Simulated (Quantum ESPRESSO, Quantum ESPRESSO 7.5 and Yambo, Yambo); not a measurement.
**Gap slopes of MoS2 (P6_3/mmc) from G0W0 (hydrostatic strain)**

Does PBE give the same change of gap under hydrostatic strain as G0W0? The case is MoS2 (P6_3/mmc).

Program: Quantum ESPRESSO 7.5 and Yambo 5.3.0. Level of theory: PBE and many-body steps on it, plane waves. Results are calculated unless marked as measured.

The database entry behind the starting cell differs from later determinations by our own check (about 0.3 % long), so it need not match the best structure at ambient conditions.

### 1. Starting point

The structure is hexagonal, space group P6_3/mmc (No. 194). Conventional cell: a = 3.169 Å, b = 3.169 Å, c = 12.324 Å, α = 90.00°, β = 90.00°, γ = 120.00°. Nearest to Mo lie 6 S at 2.41 Å. Nearest to S lie 3 Mo at 2.41 Å. Farther neighbours and most contacts between anions are not listed.

Structure file:

```cif
data_structure
_symmetry_space_group_name_H-M 'P6_3/mmc'
_symmetry_Int_Tables_number 194
_cell_length_a 3.1690
_cell_length_b 3.1690
_cell_length_c 12.3240
_cell_angle_alpha 90.000
_cell_angle_beta 90.000
_cell_angle_gamma 120.000
_cell_volume 107.18
loop_
_atom_site_label
_atom_site_type_symbol
_atom_site_symmetry_multiplicity
_atom_site_Wyckoff_symbol
_atom_site_fract_x
_atom_site_fract_y
_atom_site_fract_z
_atom_site_occupancy
Mo1 Mo 2 c 0.33333 0.66667 0.25000 1
S1 S 4 f 0.33333 0.66667 0.62300 1
```

The cell and positions come from the Crystallography Open Database and are kept as given unless a step says otherwise.

### 2. Ground state

This step: Quantum ESPRESSO 7.5; DFT, PBE, plane waves, norm-conserving pseudopotentials.

The ground-state density comes first.

The input, pw.in:

```
&control
  calculation = 'scf'
  prefix = 'x'
  outdir = 'o'
  pseudo_dir = 'pseudo'
  tprnfor = .true.
  tstress = .true.
/
&system
  ibrav = 0
  nat = 6
  ntyp = 2
  ecutwfc = 72.0
  nbnd = 33
  force_symmorphic = .true.
/
&electrons
  conv_thr = 1e-10
  electron_maxstep = 80
  mixing_beta = 0.5
/
ATOMIC_SPECIES
  Mo 95.95 Mo.upf
  S 32.06 S.upf
CELL_PARAMETERS angstrom
  3.1690000000 -0.0000000000 0.0000000000
  -1.5845000000 2.7444345046 0.0000000000
  0.0000000000 0.0000000000 12.3240000000
ATOMIC_POSITIONS crystal
  Mo 0.3333333333 0.6666666667 0.2500000000
  Mo 0.6666666667 0.3333333333 0.7500000000
  S 0.3333333333 0.6666666667 0.6230000000
  S 0.6666666667 0.3333333333 0.1230000000
  S 0.3333333333 0.6666666667 0.8770000000
  S 0.6666666667 0.3333333333 0.3770000000
K_POINTS automatic
  6 6 2 0 0 0
```

Launch:

```
OMP_NUM_THREADS=1 mpirun -n 8 pw.x -nk 8 -in pw.in > pw.out
```

Log:

```text
Program PWSCF v.7.5 starts

     This program is part of the open-source Quantum ESPRESSO suite
     for quantum simulation of materials; please cite
         "P. Giannozzi et al., J. Phys.:Condens. Matter 21 395502 (2009);
         "P. Giannozzi et al., J. Phys.:Condens. Matter 29 465901 (2017);
         "P. Giannozzi et al., J. Chem. Phys. 152 154105 (2020);
     in publications or presentations arising from this work. More details at
     Message from routine setup:
[...]
total   stress  (Ry/bohr**3)                   (kbar)     P=       18.82
   0.00011812  -0.00000000   0.00000000           17.38       -0.00        0.00
   0.00000000   0.00011812   0.00000000            0.00       17.38        0.00
   0.00000000   0.00000000   0.00014762            0.00        0.00       21.72

     XML data file, charge density, pseudopotentials, collected wavefunctions

=------------------------------------------------------------------------------=
   JOB DONE.
=------------------------------------------------------------------------------=
[key lines of the parts left out:]
!    total energy              =    -369.79267793 Ry
convergence has been achieved in  13 iterations
```

Elapsed: 12 s, on 8 MPI ranks of Arm Neoverse V2, shared host; peak memory 0.8 GiB; 93 s of CPU time.

Numbers from this step:

```yaml
total_energy: -5031.2857 eV
gap: 0.8888 eV
k_of_the_valence_top: 0, 0, 0
k_of_the_conduction_bottom: 0.1667, 0.1667, 0
least_direct_gap: 1.654 eV
pressure: 1.882 GPa
```

The gap is indirect, with the least direct gap 0.77 eV higher.

### 3. Empty states on the mesh, 6×6×2 mesh, 269 bands

The sums over transitions need many empty states on a uniform mesh; this step solves for them.

pw.in, as its differences from that of step 2:

```diff
@@ -1,3 +1,3 @@
 &control
-  calculation = 'scf'
+  calculation = 'nscf'
   prefix = 'x'
@@ -5,4 +5,2 @@
   pseudo_dir = 'pseudo'
-  tprnfor = .true.
-  tstress = .true.
 /
@@ -13,3 +11,3 @@
   ecutwfc = 72.0
-  nbnd = 33
+  nbnd = 269
   force_symmorphic = .true.
@@ -17,5 +15,6 @@
 &electrons
-  conv_thr = 1e-10
+  conv_thr = 1e-9
   electron_maxstep = 80
-  mixing_beta = 0.5
+  diago_full_acc = .true.
+  diago_thr_init = 5e-6
 /
```

Launch:

```
OMP_NUM_THREADS=1 mpirun -n 8 pw.x -nk 4 -in pw.in > pw.out
```

Log:

```text
[banner, memory and clock lines left out]
Program PWSCF v.7.5 starts

     Atomic positions and unit cell read from directory:
     o/x.save/

     Message from routine setup:
     using ibrav=0 with symmetry is DISCOURAGED, use correct ibrav instead

     bravais-lattice index     =            0
     lattice parameter (alat)  =       5.9885  a.u.
     unit-cell volume          =     723.3082 (a.u.)^3
     number of atoms/cell      =            6
     number of atomic types    =            2
     number of electrons       =        52.00
[...]
[... 22 further rows ...]
[...]
95.4028  95.4028  95.4028  95.4028  96.9192

          k = 0.0000 0.1925 0.0000 (  7442 PWs)   bands (ev):

[...]
34.8791  35.2754  35.4802  35.5568  38.2789  38.2979  38.7564  39.0466
     [... 22 further rows ...]
    93.6382  93.9530  94.1330  94.5451  94.6964  95.3468  95.4412  95.4433
    95.5996  95.9782  96.1872  96.3012  96.9537

          k = 0.0000 0.1925-0.1286 (  7432 PWs)   bands (ev):

     [... further k-points ...]

     highest occupied, lowest unoccupied level (ev):    10.9922   11.8810

     XML data file, pseudopotentials, collected wavefunctions
```

Elapsed: 54 s, on 8 MPI ranks; peak memory 1.2 GiB.

Numbers from this step:

| Quantity | Value |
| --- | --- |
| gap | 0.8888 eV |
| k of the valence top | 0, 0, 0 |
| k of the conduction bottom | 0.1667, 0.1667, 0 |
| least direct gap | 1.654 eV |
| k points computed | 14 |
| lowest point of the top converged band, above the valence top | 85.2959 eV |

On this mesh the gap is 0.889 eV.

### 4. Conversion and set-up

This step: Yambo 5.3.0; conversion and set-up on PBE, plane waves, norm-conserving pseudopotentials.

The states are converted to the many-body program's format and the q mesh is built.

Launch:

```
(cd o/x.save; p2y > p2y.log; mv SAVE ../..); yambo > setup.log
```

Log:

```text
 Yambo, version 5.3.0

 [02] CORE Variables Setup
 =========================

  [02.01] Unit cells
  ==================

  Cell kind             :  HCP
  Atoms in the cell     :  Mo  S
  number of Mo atoms    :  2
  number of S  atoms    :   4

  List of atomic masses
  Mass of Mo    :  95.95000
  Mass of S     :  32.06000

  List of atomic coordinates    : [cc]
  Mo1       : -0.29943E-09   3.4575       5.8222      order 1
  Mo2       :   2.99427   1.72874  17.46674  order 2
  S1       : -0.29943E-09   3.4575       14.509      order 3
[...]
Q [ 1]         [rlu]:  0.000000  0.000000  0.000000
 Q [ 2]         [rlu]:  0.000000  0.000000 -0.500000
 Q [ 3]         [rlu]: -0.39822E-17  0.16667       0.0000
[...]
Q [ 8]         [rlu]:  0.11947E-16 -0.50000     -0.50000
 Q [ 9]         [rlu]:  0.166667  0.166667  0.000000
 Q [10]         [rlu]:  0.166667  0.166667 -0.500000
 Q [11]         [rlu]:  0.166667  0.333333  0.000000
 Q [12]         [rlu]:  0.166667  0.333333 -0.500000
 Q [13]         [rlu]:  0.333333  0.333333  0.000000
 Q [14]         [rlu]:  0.333333  0.333333 -0.500000

  [03.01] X indexes
  =================

   [03.01.01] Sigma indexes
   ========================

 [06] Game Over & Game summary
```

### 5. G0W0, strain +0 %

Now the one-shot GW correction: screening in the RPA, then the self-energy of the levels asked for.

This step: G0W0 on PBE, plane waves, norm-conserving pseudopotentials.

The input, gw1.in:

```
HF_and_locXC
gw0
dyson
ppa
em1d
rim_cut
RandQpts= 1000000
RandGvec= 1 RL
EXXRLvcs= 72 Ry
VXCRLvcs= 288 Ry
Chimod= "HARTREE"
% BndsRnXp
 1 | 269 |
%
NGsBlkXp= 13 Ry
% LongDrXp
 1 | 1 | 1 |
%
% GbndRnge
 1 | 269 |
%
DysSolver= "n"
ExtendOut
PPAPntXp= 27.21138 eV
% QPkrange
 1 | 1 | 25 | 28 |
 9 | 9 | 25 | 28 |
 13 | 13 | 25 | 28 |
%
```

Launch:

```
OMP_NUM_THREADS=2 mpirun -n 4 yambo -F gw1.in -J gw1 -C gw1 > gw1.log
```

Log:

```text
 Yambo, version 5.3.0

 [02] CORE Variables Setup
 =========================

  [... cell, symmetries and grids as in the set-up ...]

  [02.05] Energies & Occupations
  ==============================

  [X] === General ===
  [X] Electronic Temperature                        :  0.000000  0.000000 [eV K]
  [X] Bosonic    Temperature                        :  0.000000  0.000000 [eV K]
  [X] Finite Temperature mode                       : no
  [X] El. density                                   :  0.48515E+24 [cm-3]
  [X] Fermi Level                                   :  10.99216 [eV]

  [X] === Gaps and Widths ===
  [X] Conduction Band Min                           :  0.888808 [eV]
  [X] Valence Band Max                              :  0.000000 [eV]
  [X] Filled Bands                                  :  26
  [X] Empty Bands                                   :   27  269
  [X] Direct Gap                                    :  1.653898 [eV]
  [X] Direct Gap localized at k                     :  13
  [X] Indirect Gap                                  :  0.888808 [eV]
  [X] Indirect Gap between kpts                     :   1   9
  [X] Last valence band width                       :  1.613810 [eV]
  [X] 1st conduction band width                     :  1.216218 [eV]

 [03] Transferred momenta grid and indexing
 ==========================================

 IBZ Q-points                                      :  14
 BZ  Q-points                                      :   72

 K/Q-points units:
 rlu = crystal or reduced units; cc = cartesian coordinates; iku = interal k-units

 Q [ 1]         [rlu]:  0.000000  0.000000  0.000000
 Q [ 2]         [rlu]:  0.000000  0.000000 -0.500000
 Q [ 3]         [rlu]: -0.39822E-17  0.16667       0.0000
[...]
Q [ 8]         [rlu]:  0.11947E-16 -0.50000     -0.50000
 Q [ 9]         [rlu]:  0.166667  0.166667  0.000000
 Q [10]         [rlu]:  0.166667  0.166667 -0.500000
 Q [11]         [rlu]:  0.166667  0.333333  0.000000
 Q [12]         [rlu]:  0.166667  0.333333 -0.500000
 Q [13]         [rlu]:  0.333333  0.333333  0.000000
 Q [14]         [rlu]:  0.333333  0.333333 -0.500000

 [04] Coloumb potential Random Integration (RIM)
 ===============================================

  [04.01] RIM initialization
  ==========================

  * Diagonal components only detected *

  8 x (sBL volume)        :  0.038104 [a.u.]
  sBZ random points       :  1000000
  Points outside the sBZ  :   7994252
  RL volume               :  0.342938 [a.u.]
  Integrated volume       :  0.343185 [a.u.]

  [04.02] RIM integrals
  =====================

  Gamma point sphere radius             :  0.061039 [a.u.]
  Points outside the sphere             :   799440
  [Int_sBZ(q=0) 1/q^2]*(Vol_sBZ)^(-1/3) =:  7.614149
                                 should be <:  7.795600

  Summary of Coulomb integrals for non-metallic bands |Q|[au] RIM/Bare

[...]
X Drude frequency                                :  0.000000  0.000000
  X poles                                          :  100.0000 [o/o]
  RL vectors in the sum                            :   9289
  [r,Vnl] included                                 : yes
  Field direction                                  :  0.577350E-5  0.577350E-5  0.577350E-5
  BZ energy Double Grid                            : no
  BZ energy DbGd points                            : 0
  BZ Q point size factor                           : -1.000000
  X Optical Averaged directions                    : none

 [07] Local Exchange-Correlation + Non-Local Fock
 ================================================

 [VXC] Plane waves :   59645
 [EXS] Plane waves :   7461

 QP @ state[ 1 ] K range:  1  1
 QP @ state[ 1 ] b range:  25  28
 QP @ state[ 2 ] K range:   9   9
 QP @ state[ 2 ] b range:  25  28
 QP @ state[ 3 ] K range:  13  13
 QP @ state[ 3 ] b range:  25  28

 [xc] Functional : Perdew, Burke & Ernzerhof(X)+Perdew, Burke & Ernzerhof(C)
 [xc] LIBXC used to calculate xc functional
  PP Number of Atomic Species                      :  2
  NLCC RL compoments                               :   59645
  PP Number of Atomic Species                      :  2
  NLCC RL compoments                               :   59645

 [xc] E_xc :  -24.88331 [Ha]
      E_xc :  -49.76663 [Ry]

  Local XC kind (lXC) : Perdew, Burke & Ernzerhof(X)+Perdew, Burke & Ernzerhof(C)
  Non-Local XC kind (nlXC) : Hartree-Fock

  Corrections @ K [1] :  [eV]
 <25|nlXC|25> = -16.53592 -0.30016E-17 <25|lXC|25> = -15.41329 -0.14751E-17
 <26|nlXC|26> = -16.96836  0.10280E-16 <26|lXC|26> = -16.39175  0.000000
 <27|nlXC|27> = -11.21797  0.95817E-18 <27|lXC|27> = -15.68152 -0.37763E-15
[...]
Corrections @ K [9] :  [eV]
[...]
Corrections @ K [13] :  [eV]
[...]
<27|nlXC|27> = -13.42782  0.56252E-19 <27|lXC|27> = -17.61132  0.000000
 <28|nlXC|28> = -13.42782  0.19226E-17 <28|lXC|28> = -17.61132  0.000000

 [08] Dyson equation: Newton solver
 ==================================

  [08.01] G0W0 (W PPA)
  ====================

  [  GW  ] Bands range     :    1  269
  [GW/PPA] G damping       :  0.100000 [eV]

  QP @ state[ 1 ] K range:  1  1
  QP @ state[ 1 ] b range:  25  28
  QP @ state[ 2 ] K range:   9   9
  QP @ state[ 2 ] b range:  25  28
  QP @ state[ 3 ] K range:  13  13
  QP @ state[ 3 ] b range:  25  28

   Sc/G bands                                       :    1  269
   Sc/G damping                                     :  0.100000 ev
   Sc bands terminator                              : no
   Sx RL components                                 :   7461

   QP @ state[ 1 ] K range                          :  1  1
   QP @ state[ 1 ] b range                          :  25  28
   QP @ state[ 2 ] K range                          :   9   9
   QP @ state[ 2 ] b range                          :  25  28
   QP @ state[ 3 ] K range                          :  13  13
   QP @ state[ 3 ] b range                          :  25  28
   GF energies kind                                 : Perdew, Burke & Ernzerhof(X)+Perdew, Burke & Ernzerhof(C)
   GF WF`s kind                                     : Perdew, Burke & Ernzerhof(X)+Perdew, Burke & Ernzerhof(C)
   Xs energies kind                                 : Perdew, Burke & Ernzerhof(X)+Perdew, Burke & Ernzerhof(C)
   Xs WF`s kind                                     : Perdew, Burke & Ernzerhof(X)+Perdew, Burke & Ernzerhof(C)

 [11] Game Over & Game summary
```

This step gave:

```
G0W0 gap on the points computed              : 1.275 eV
starting gap on the mesh                     : 0.8888 eV
k of the valence top                         : 0, 0, 0
k of the conduction bottom                   : 0.1667, 0.1667, 0
least direct G0W0 gap on the computed points : 2.195 eV
Z at the valence top                         : 0.7759
Z at the conduction bottom                   : 0.7846
```

The gap on the mesh goes from 0.89 eV to 1.28 eV, a correction of +0.39 eV.

(Continued in part 2 of 2.)

[Paths, hosts, dates, memory and timing lines, banners, echoed tables and standing remarks are left out of the program output.]

[Logs are printed without paths, hosts, clocks, repeated set-up lines and the standing remarks that a program may print on its own settings, such as how far it seeks lower states.]

[Runs of the session that timed out or met a known fault of the program may be left out.]

[Hosts, paths, dates, database ids (printed as entryN), source tags and the programs' standing remarks are cut or masked in the printed files.]
